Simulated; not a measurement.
# InAs wire along [110], 8 atoms a period, H-terminated: bands under strain

Wanted: the relaxed geometry and the bands of the InAs wire along [110], 8 atoms a period, H-terminated.

Method: DFT PBE, plane waves, PAW; relaxation of a wire's period, in the first sound run; inputs show where later runs differ.

## (1) Starting point

The cell holds 16 atoms: 4 As, 8 H and 4 In. Cell: a = 16.460 Å, b = 14.084 Å, c = 4.377 Å, α = 90.0°, β = 90.0°, γ = 90.0°. Vacuum lies along a and b. The structure's axis is c.

## (2) The relaxed wire

Band widths follow the bond lengths, so the wire is relaxed first. The atoms and the third cell vector are free; the box across stays fixed as vacuum. A Fermi-Dirac smearing is set since the result may be a metal. The pressure printed is a third of the stress's trace over the whole box, vacuum included; only the stress along the axis is relaxed.

input.yaml reads:

```yaml
crystal:
  lattice:
    - [16.46, 0.0, 0.0]
    - [0.0, 14.084, 0.0]
    - [0.0, 0.0, 4.3769909755]
  atoms:
    - { symbol: As, position: [0.363012362, 0.499990017, 0.0] }
    - { symbol: H, position: [0.394592953, 0.758571344, 0.0] }
    - { symbol: In, position: [0.457028158, 0.655378791, 0.0] }
    - { symbol: In, position: [0.457028158, 0.344601244, 0.0] }
    - { symbol: As, position: [0.739075546, 0.499990017, 0.0] }
    - { symbol: H, position: [0.79344328, 0.589848701, 0.0] }
    - { symbol: H, position: [0.79344328, 0.410131334, 0.0] }
    - { symbol: H, position: [0.206561361, 0.60318257, 0.5] }
    - { symbol: H, position: [0.206561361, 0.396797464, 0.5] }
    - { symbol: In, position: [0.268996566, 0.499990017, 0.5] }
    - { symbol: As, position: [0.551043954, 0.655378791, 0.5] }
    - { symbol: As, position: [0.551043954, 0.344601244, 0.5] }
    - { symbol: H, position: [0.605411689, 0.745237474, 0.5] }
    - { symbol: H, position: [0.605411689, 0.25474256, 0.5] }
    - { symbol: In, position: [0.64505975, 0.499990017, 0.5] }
    - { symbol: H, position: [0.394592953, 0.241408691, 0.0] }
kpoints:
  mp_grid: { grid: [1, 1, 19] }
scf:
  occupations: { method: fermi_dirac, width: 0.05 }
hamiltonian:
  xc: pbe
relax:
  cell: { fix: [a, b, alpha, beta, gamma] }
  max_steps: 45
  f_tol: 0.03
```

Run with:

```bash
$ dft run input.yaml --threads 4 --pin off --max-ram 16384MiB --backend cpu --events-out ev --progress --plain --runs-dir out
```

Numbers of over 12 decimals in the logs are rounded to 6 here.

The program printed:

```text
Engine: dft, aarch64-unknown-linux-gnu
Pseudopotentials: kind: paw
Pseudopotential: As, paw, valence charge 15, recommended cutoff 420 eV (normal), As.paw
Pseudopotential: H, paw, valence charge 1, recommended cutoff 420 eV (normal), H.paw
Pseudopotential: In, paw, valence charge 13, recommended cutoff 420 eV (normal), In.paw
Functional definition: PBE
  parameter kappa = 0.804
  parameter beta = 0.066725
  exchange = pbe_x(kappa = kappa, mu = beta*pi^2/3)
  correlation = pbe_c(beta = beta)
Crystal: 16 atoms, lattice volume = 1014.686 Å³
Basis set: ecut = 420 eV, 19899 PW (Γ), exchange–correlation on 240×192×60 points (8 copies of the dense FFT grid, shifted against one another)
Bands: 76, of which v1, the nominal top of the filled ones, is band 60 counted from 1 (59 counted from 0)
Symmetry: 4 space group operations
Space group: Pmm2 (ITA 25), of the structure as read, at distance tolerance 1.0e-4 Å
k-points: 10 of 19
Non-local potential: As, projectors of the file, l = 0: 2, l = 1: 2, l = 2: 3, l = 3: 1
Non-local potential: H, projectors of the file, l = 0: 2, l = 1: 1
Non-local potential: In, projectors of the file, l = 0: 2, l = 1: 2, l = 2: 2, l = 3: 2
PAW form: soft (Blöchl's): semilocal exchange-correlation on the pseudo side does not see the compensation charge
PAW one-centre angular grid: As, 590 points (default); XC on 64 Gauss nodes
PAW one-centre angular grid: H, 110 points (default); XC on 64 Gauss nodes
PAW one-centre angular grid: In, 590 points (default); XC on 64 Gauss nodes
Initial density: superposition of atomic densities (neutral atoms: chi_scale 0, normalization atom), corrected by the library's trained network
Initial wavefunctions: pseudopotential atomic-orbital guess
Functional: x = pbe(κ = 0.804, μ = 0.219515), c = pbe(β = 0.066725)
SCF iter   1: F=—  HF=-41940.856415 eV  |F-HF|=—  |Δ(HF+E_count)|=         —  Δρ=2.58e-3  dr2=5.94e-1  ethr=1.77e-3  ⟨swp⟩=7.4  Hψ=3444  notcnv=0  defer=16
preconditioner: auto → Resta (q_TF=auto, 1.911 Å⁻¹)  ε∞=1.6  [insulator: Δε(μ)=1.745 eV  Ē_g=13.196 eV  σ=0.050 eV  W_gap=1.00  n_scr=128 (ndim 8)  ℏωp=10.4 eV  f_vac=0.662  D(μ)=0.00/eV (n_scr^D=0)  ε∞_Penn≈1.6  vacuum switching on, ρ_ref=1.3e-2 e/Å³]
SCF iter   2: F=—  HF=-41940.701196 eV  |F-HF|=—  |Δ(HF+E_count)|=   1.55e-1  Δρ=1.83e-3  dr2=1.30e-1  ethr=4.95e-4  ⟨swp⟩=3.4  Hψ=1098  notcnv=0  defer=102
SCF iter   3: F=—  HF=-41940.678893 eV  |F-HF|=—  |Δ(HF+E_count)|=   2.23e-2  Δρ=6.63e-4  dr2=1.07e-2  ethr=1.09e-4  ⟨swp⟩=3.4  Hψ=1116  notcnv=0  defer=84
SCF iter   4: F=—  HF=-41940.679076 eV  |F-HF|=—  |Δ(HF+E_count)|=   1.83e-4  Δρ=2.97e-4  dr2=1.62e-3  ethr=8.92e-6  ⟨swp⟩=2.0  Hψ=869  notcnv=0  defer=84
SCF iter   5: F=—  HF=-41940.679520 eV  |F-HF|=—  |Δ(HF+E_count)|=   4.44e-4  Δρ=9.40e-5  dr2=1.92e-4  ethr=1.35e-6  ⟨swp⟩=2.0  Hψ=846  notcnv=0  defer=84
SCF iter   6: F=—  HF=-41940.679549 eV  |F-HF|=—  |Δ(HF+E_count)|=   2.88e-5  Δρ=3.56e-5  dr2=2.22e-5  ethr=1.60e-7  ⟨swp⟩=2.0  Hψ=866  notcnv=0  defer=84
SCF iter   7: F=—  HF=-41940.679608 eV  |F-HF|=—  |Δ(HF+E_count)|=   5.93e-5  Δρ=1.32e-5  dr2=1.69e-6  ethr=1.85e-8  ⟨swp⟩=2.0  Hψ=908  notcnv=0  defer=84
SCF iter   8: F=—  HF=-41940.679610 eV  |F-HF|=—  |Δ(HF+E_count)|=   2.08e-6  Δρ=4.09e-6  dr2=2.37e-7  ethr=1.40e-9  ⟨swp⟩=2.0  Hψ=1126  notcnv=0  defer=84
SCF iter   9: F=-41940.679610 eV  HF=-41940.679610 eV  |F-HF|=1.13e-8  |Δ(HF+E_count)|=   1.91e-7  Δρ=1.46e-6  dr2=5.39e-8  ethr=8.33e-11  ⟨swp⟩=4.7  Hψ=2556  notcnv=0
SCF 1 converged in 9 iterations: F = -41940.679610 eV  dr2 = 5.39e-8
  greatest PAW one-centre occupation: 0.999 electrons in one spin orbital (limit 2), on the As atom at site 4 (counted from 0), in its partial waves of l = 2
relax step   1: F+E_penalty+E_count = -41940.67961031 eV  Δ(F+E_penalty+E_count) = +0.000e0 eV  max|allowed force component| = 9.795e-1 eV/Å  Δτ_max = 0.0000 Å  P = -0.252 GPa  Ω = 1014.686 Å³  fix = [a, b, alpha, beta, gamma]  reactions: a -0.350, b -0.919 GPa  (9 SCF iters, dr2 threshold 1.00e-7 eV, accepted)
Crystal: 16 atoms, lattice volume = 1020.990 Å³
Basis set: ecut = 420 eV, 20011 PW (Γ), exchange–correlation on 240×192×60 points (8 copies of the dense FFT grid, shifted against one another)
Initial density: handed on by an earlier stage of this run
Initial wavefunctions: those handed on with the density
iter 1 solved again at ethr=5.47e-4 eV; its pass at ethr=3.10e-3 eV (dr2=6.57e-1 eV) is discarded
SCF iter   1: F=—  HF=-41941.140477 eV  |F-HF|=—  |Δ(HF+E_count)|=         —  Δρ=7.30e-3  dr2=6.58e-1  ethr=5.47e-4  ⟨swp⟩=3.7  Hψ=3870  notcnv=0  defer=1
preconditioner: auto → Resta (q_TF=auto, 1.909 Å⁻¹)  ε∞=1.6  [insulator: Δε(μ)=0.881 eV  Ē_g=13.122 eV  σ=0.050 eV  W_gap=1.00  n_scr=128 (ndim 8)  ℏωp=10.4 eV  f_vac=0.665  D(μ)=0.00/eV (n_scr^D=0)  ε∞_Penn≈1.6  vacuum switching on, ρ_ref=1.2e-2 e/Å³]
SCF iter   2: F=—  HF=-41941.005177 eV  |F-HF|=—  |Δ(HF+E_count)|=   1.35e-1  Δρ=3.79e-3  dr2=1.32e-1  ethr=5.47e-4  ⟨swp⟩=5.0  Hψ=1432  notcnv=0  defer=11
SCF iter   3: F=—  HF=-41940.988980 eV  |F-HF|=—  |Δ(HF+E_count)|=   1.62e-2  Δρ=1.63e-3  dr2=3.24e-2  ethr=1.10e-4  ⟨swp⟩=3.4  Hψ=1182  notcnv=0  defer=85
SCF iter   4: F=—  HF=-41940.984716 eV  |F-HF|=—  |Δ(HF+E_count)|=   4.26e-3  Δρ=3.48e-4  dr2=1.13e-3  ethr=2.70e-5  ⟨swp⟩=2.2  Hψ=925  notcnv=0  defer=89
SCF iter   5: F=—  HF=-41940.984924 eV  |F-HF|=—  |Δ(HF+E_count)|=   2.07e-4  Δρ=8.53e-5  dr2=1.32e-4  ethr=9.38e-7  ⟨swp⟩=2.7  Hψ=1195  notcnv=0  defer=89
SCF iter   6: F=—  HF=-41940.984937 eV  |F-HF|=—  |Δ(HF+E_count)|=   1.32e-5  Δρ=3.70e-5  dr2=3.13e-5  ethr=1.10e-7  ⟨swp⟩=2.4  Hψ=1138  notcnv=0  defer=89
SCF iter   7: F=-41940.984938 eV  HF=-41940.984938 eV  |F-HF|=3.52e-7  |Δ(HF+E_count)|=   9.68e-7  Δρ=1.02e-5  dr2=1.41e-6  ethr=1.33e-9  ⟨swp⟩=3.3  Hψ=2802  notcnv=0
SCF 2 converged in 7 iterations: F = -41940.984938 eV  dr2 = 1.41e-6
relax step   2: F+E_penalty+E_count = -41940.98493803 eV  Δ(F+E_penalty+E_count) = -3.053e-1 eV  max|allowed force component| = 9.618e-1 eV/Å  Δτ_max = 0.1945 Å  P = -0.022 GPa  Ω = 1020.990 Å³  energy of the carried Pulay correction = -8.411e-4 eV  fix = [a, b, alpha, beta, gamma]  reactions: a -0.242, b +0.184 GPa  (7 SCF iters, dr2 threshold 1.60e-6 eV, accepted)
Crystal: 16 atoms, lattice volume = 1028.110 Å³
Basis set: ecut = 420 eV, 20155 PW (Γ), exchange–correlation on 240×192×60 points (8 copies of the dense FFT grid, shifted against one another)
iter 1 solved again at ethr=7.76e-5 eV; its pass at ethr=3.10e-3 eV (dr2=9.31e-2 eV) is discarded
SCF iter   1: F=—  HF=-41941.117742 eV  |F-HF|=—  |Δ(HF+E_count)|=         —  Δρ=3.12e-3  dr2=9.43e-2  ethr=7.76e-5  ⟨swp⟩=3.1  Hψ=3289  notcnv=0
preconditioner: auto → Resta (q_TF=auto, 1.907 Å⁻¹)  ε∞=1.6  [insulator: Δε(μ)=1.267 eV  Ē_g=13.224 eV  σ=0.050 eV  W_gap=1.00  n_scr=126 (ndim 8)  ℏωp=10.4 eV  f_vac=0.668  D(μ)=0.00/eV (n_scr^D=0)  ε∞_Penn≈1.6  vacuum switching on, ρ_ref=1.3e-2 e/Å³]
SCF iter   2: F=—  HF=-41941.099719 eV  |F-HF|=—  |Δ(HF+E_count)|=   1.80e-2  Δρ=1.51e-3  dr2=1.66e-2  ethr=7.76e-5  ⟨swp⟩=4.0  Hψ=1191  notcnv=0
SCF iter   3: F=—  HF=-41941.098184 eV  |F-HF|=—  |Δ(HF+E_count)|=   1.53e-3  Δρ=6.42e-4  dr2=4.32e-3  ethr=1.38e-5  ⟨swp⟩=2.6  Hψ=1002  notcnv=0
SCF iter   4: F=—  HF=-41941.097744 eV  |F-HF|=—  |Δ(HF+E_count)|=   4.40e-4  Δρ=1.38e-4  dr2=3.03e-4  ethr=3.60e-6  ⟨swp⟩=2.0  Hψ=946  notcnv=0  defer=1
SCF iter   5: F=—  HF=-41941.097739 eV  |F-HF|=—  |Δ(HF+E_count)|=   5.16e-6  Δρ=3.29e-5  dr2=2.06e-5  ethr=2.53e-7  ⟨swp⟩=3.0  Hψ=1384  notcnv=0  defer=1
SCF iter   6: F=—  HF=-41941.097739 eV  |F-HF|=—  |Δ(HF+E_count)|=   5.01e-7  Δρ=1.35e-5  dr2=4.10e-6  ethr=1.72e-8  ⟨swp⟩=2.0  Hψ=1108  notcnv=0  defer=1
SCF iter   7: F=-41941.097739 eV  HF=-41941.097739 eV  |F-HF|=8.48e-8  |Δ(HF+E_count)|=   7.33e-9  Δρ=3.45e-6  dr2=1.35e-7  ethr=1.33e-9  ⟨swp⟩=4.2  Hψ=2198  notcnv=0
SCF 3 converged in 7 iterations: F = -41941.097739 eV  dr2 = 1.35e-7
relax step   3: F+E_penalty+E_count = -41941.09773945 eV  Δ(F+E_penalty+E_count) = -1.128e-1 eV  max|allowed force component| = 9.109e-2 eV/Å  Δτ_max = 0.0844 Å  P = +0.042 GPa  Ω = 1028.110 Å³  energy of the carried Pulay correction = -1.785e-3 eV  fix = [a, b, alpha, beta, gamma]  reactions: a -0.019, b -0.026 GPa  (7 SCF iters, dr2 threshold 1.60e-6 eV, accepted)
[...]
relax step   4: F+E_penalty+E_count = -41941.10659494 eV  Δ(F+E_penalty+E_count) = -8.855e-3 eV  max|allowed force component| = 9.142e-2 eV/Å  Δτ_max = 0.0614 Å  P = +0.029 GPa  Ω = 1039.384 Å³  energy of the carried Pulay correction = -3.266e-3 eV  fix = [a, b, alpha, beta, gamma]  reactions: a -0.008, b +0.049 GPa  (7 SCF iters, dr2 threshold 5.19e-7 eV, accepted)
[...]
relax step   5: F+E_penalty+E_count = -41941.10869933 eV  Δ(F+E_penalty+E_count) = -2.104e-3 eV  max|allowed force component| = 1.617e-2 eV/Å  Δτ_max = 0.0219 Å  P = +0.004 GPa  Ω = 1039.919 Å³  energy of the carried Pulay correction = -3.336e-3 eV  fix = [a, b, alpha, beta, gamma]  reactions: a -0.012, b +0.012 GPa  (6 SCF iters, dr2 threshold 5.22e-7 eV, accepted)
Initial wavefunctions: pseudopotential atomic-orbital guess (no wavefunctions were taken with the density)
iter 1 solved again at ethr=8.62e-8 eV; its pass at ethr=3.10e-3 eV (dr2=1.03e-4 eV) is discarded
SCF iter   1: F=—  HF=-41941.109403 eV  |F-HF|=—  |Δ(HF+E_count)|=         —  Δρ=6.08e-5  dr2=2.42e-6  ethr=8.62e-8  ⟨swp⟩=4.0  Hψ=5493  notcnv=0
preconditioner: auto → Resta (q_TF=auto, 1.904 Å⁻¹)  ε∞=1.6  [insulator: Δε(μ)=1.278 eV  Ē_g=13.183 eV  σ=0.050 eV  W_gap=1.00  n_scr=126 (ndim 8)  ℏωp=10.3 eV  f_vac=0.670  D(μ)=0.00/eV (n_scr^D=0)  ε∞_Penn≈1.6  vacuum switching on, ρ_ref=1.3e-2 e/Å³]
SCF iter   2: F=—  HF=-41941.111580 eV  |F-HF|=—  |Δ(HF+E_count)|=   2.18e-3  Δρ=3.03e-5  dr2=5.70e-7  ethr=2.02e-9  ⟨swp⟩=3.1  Hψ=1693  notcnv=0
SCF iter   3: F=—  HF=-41941.112561 eV  |F-HF|=—  |Δ(HF+E_count)|=   9.81e-4  Δρ=6.72e-6  dr2=2.04e-7  ethr=4.75e-10  ⟨swp⟩=3.2  Hψ=1195  notcnv=0
SCF iter   4: F=—  HF=-41941.112628 eV  |F-HF|=—  |Δ(HF+E_count)|=   6.75e-5  Δρ=1.60e-6  dr2=1.12e-8  ethr=1.70e-10  ⟨swp⟩=3.0  Hψ=1410  notcnv=0
SCF iter   5: F=—  HF=-41941.112634 eV  |F-HF|=—  |Δ(HF+E_count)|=   5.87e-6  Δρ=3.06e-7  dr2=9.55e-10  ethr=9.35e-12  ⟨swp⟩=2.6  Hψ=994  notcnv=0
SCF iter   6: F=—  HF=-41941.112634 eV  |F-HF|=—  |Δ(HF+E_count)|=   1.42e-7  Δρ=1.07e-7  dr2=4.29e-10  ethr=1.00e-12  ⟨swp⟩=5.0  Hψ=2463  notcnv=0
SCF iter   7: F=-41941.112634 eV  HF=-41941.112634 eV  |F-HF|=6.19e-9  |Δ(HF+E_count)|=   6.11e-9  Δρ=3.33e-8  dr2=1.05e-11  ethr=1.00e-12  ⟨swp⟩=3.0  Hψ=2438  notcnv=0
SCF 6 converged in 7 iterations: F = -41941.112634 eV  dr2 = 1.05e-11
relax step   6: F+E_penalty+E_count = -41941.11263427 eV  Δ(F+E_penalty+E_count) = -3.935e-3 eV  max|allowed force component| = 1.615e-2 eV/Å  Δτ_max = 0.0000 Å  P = +0.007 GPa  Ω = 1039.919 Å³  fix = [a, b, alpha, beta, gamma]  reactions: a -0.011, b +0.012 GPa  stress off target by 1.95e-2 GPa on what of the cell is left free  SCF on the basis re-selected at this cell (its energy is not comparable with the rows above)  (7 SCF iters)
basis re-selected at this cell: Δ(F+E_penalty+E_count) = -3.935e-3 eV, ΔP = +0.002 GPa vs the last step (what re-selecting the basis moved, of the pressure what is left beyond the Pulay correction that the steps carried, after the strain that the cell walked since its last selection, with what the two solves' SCF thresholds leave and, on support functions, any second-order correction that the steps lacked; it is no m [...]
SCF converged after 7 iterations
Free energy (F): -41941.112634 eV
Harris-Foulkes:  -41941.112634 eV  (|F-HF|=6.19e-9)
Internal energy: -41941.112634 eV  (E = F + TS)
E sigma→0 (E₀):  -41941.112634 eV
Entropy (-TS):   -0.000001 eV (-0.000 meV/atom)
Fermi energy:    -1.581572 eV
--- Per-component energies (eV) ---
  E_band       = -2396.460820
  E_kinetic    = 1483.608700
  E_local      = -48527.474253  (includes V_loc(G=0)·N_el)
  E_nonlocal   = -1201.067467
  E_hartree    = 23470.911707
  E_xc         = -1242.962891
  E_vxc        = -797.541059  (∫ρ·V_xc dr)
  E_paw        = -23967.726972  (= ΣΔE_a)
  E_vpaw       = -295.801217  (= ΣTr[D̂ρ^β])
  E_aug_tail   = -0.008987  (compensation charges beyond the density's cutoff)
  E_ewald      = 8043.607528
  E_smearing   = -0.000001  (= −TS)
  E_closure    = -0.000000  (closes the sum)
  Σ components = -41941.112634   (vs F -41941.112634, Δ=0.00e0)
--- Forces (eV/Å), atoms counted from 1 ---
  atom   1  As    -0.00468590     0.00000000     0.00000000
  atom   2  H     -0.00018220    -0.00561418     0.00000000
  atom   3  In    -0.00172252     0.00558584     0.00000000
  atom   4  In    -0.00172252    -0.00558584     0.00000000
  atom   5  As    -0.01235335     0.00000000     0.00000000
  atom   6  H      0.00711875     0.00966499     0.00000000
  atom   7  H      0.00711875    -0.00966499     0.00000000
  atom   8  H     -0.00143179    -0.00044934     0.00000000
  atom   9  H     -0.00143179     0.00044934     0.00000000
  atom  10  In    -0.00508838     0.00000000     0.00000000
  atom  11  As     0.00705653     0.00703176     0.00000000
  atom  12  As     0.00705653    -0.00703176     0.00000000
  atom  13  H     -0.00784780    -0.00156053     0.00000000
  atom  14  H     -0.00784780     0.00156053     0.00000000
  atom  15  In     0.01614710     0.00000000     0.00000000
  atom  16  H     -0.00018220     0.00561418     0.00000000
  max |Σ_I F_I| component: 1.41e-6 eV/Å
--- Stress (GPa, compression-positive) ---
       -0.011273       0.000000       0.000000
        0.000000       0.011719       0.000000
        0.000000       0.000000       0.019495
  P = ⅓ Tr σ = 0.0066 GPa (0.066 kbar)
--- Relaxed structure (5 steps of the walk, 5 accepted, 1 SCFs on fresh bases) ---
  F+E_penalty+E_count = -41941.11263427 eV   max|allowed force component| = 1.615e-2 eV/Å   (the final SCF, on the basis selected at the relaxed cell)
  cell:  # Å, volume = 1039.9194 Å³
    - [16.46, 0.0, 0.0]
    - [0.0, 14.084, 0.0]
    - [0.0, 0.0, 4.485841]
  atoms:
    - { symbol: As, position: [0.363491, 0.5, 0.0] }
    - { symbol: H, position: [0.405331, 0.768419, 0.0] }
    - { symbol: In, position: [0.449338, 0.656235, 0.0] }
    - { symbol: In, position: [0.449338, 0.343765, 0.0] }
    - { symbol: As, position: [0.731016, 0.5, 0.0] }
    - { symbol: H, position: [0.792065, 0.580876, 0.0] }
    - { symbol: H, position: [0.792065, 0.419124, 0.0] }
    - { symbol: H, position: [0.220774, 0.610808, 0.5] }
    - { symbol: H, position: [0.220774, 0.389192, 0.5] }
    - { symbol: In, position: [0.267404, 0.5, 0.5] }
    - { symbol: As, position: [0.544347, 0.649308, 0.5] }
    - { symbol: As, position: [0.544347, 0.350692, 0.5] }
    - { symbol: H, position: [0.604375, 0.732008, 0.5] }
    - { symbol: H, position: [0.604375, 0.267992, 0.5] }
    - { symbol: In, position: [0.637934, 0.5, 0.5] }
    - { symbol: H, position: [0.405331, 0.231581, 0.0] }
```

Run time: 2 min. Hardware: 4 threads of Arm Neoverse V1, shared host; peak memory 2.1 GiB.

Step by step:

```
step  energy less that of the first step (eV)  largest force component (eV/Å)  pressure (GPa)  volume (Å³)
   1                                   0.0000                          0.9795           -0.25      1014.69
   2                                  -0.3053                          0.9618           -0.02      1020.99
   3                                  -0.4181                          0.0911            0.04      1028.11
   4                                  -0.4270                          0.0914            0.03      1039.38
   5                                  -0.4291                          0.0162            0.00      1039.92
  6*                                  -0.4330                          0.0161            0.01      1039.92
```

Relaxation steps marked * repeat the geometry before them on a plane-wave basis chosen anew for their cell, so energy and pressure can jump there.

The run keeps the 4 symmetry operations that it works with, so distortions that break them were not tested.

```
cell as run  before  after  change
      c (Å)   4.377  4.486  +2.5 %
```

The atoms that moved most (Å, along periodic axes as changes of fractional coordinates times the final cell, across vacuum about the mean position):

```
atom      dx      dy     dz  length
  H8   0.234   0.107  0.000   0.257
  H9   0.234  -0.107  0.000   0.257
 H16   0.177  -0.139  0.000   0.225
  H2   0.177   0.139  0.000   0.225
 H14  -0.017   0.186  0.000   0.187
 H13  -0.017  -0.186  0.000   0.187
As11  -0.110  -0.086  0.000   0.140
As12  -0.110   0.086  0.000   0.140
```

Numbers from this step:

```yaml
cell_length_along_the_wire: 4.486 Å
```

The cell's length comes to 4.486 Å with spin left out.

(Part 1 of 3 ends here.)

[Logs are printed without paths, hosts, clocks, repeated set-up lines and the standing remarks that a program may print on its own settings, such as how far it seeks lower states.]

[Hosts, paths, dates, database ids (printed as entryN), source tags and the programs' standing remarks are cut or masked in the printed files.]
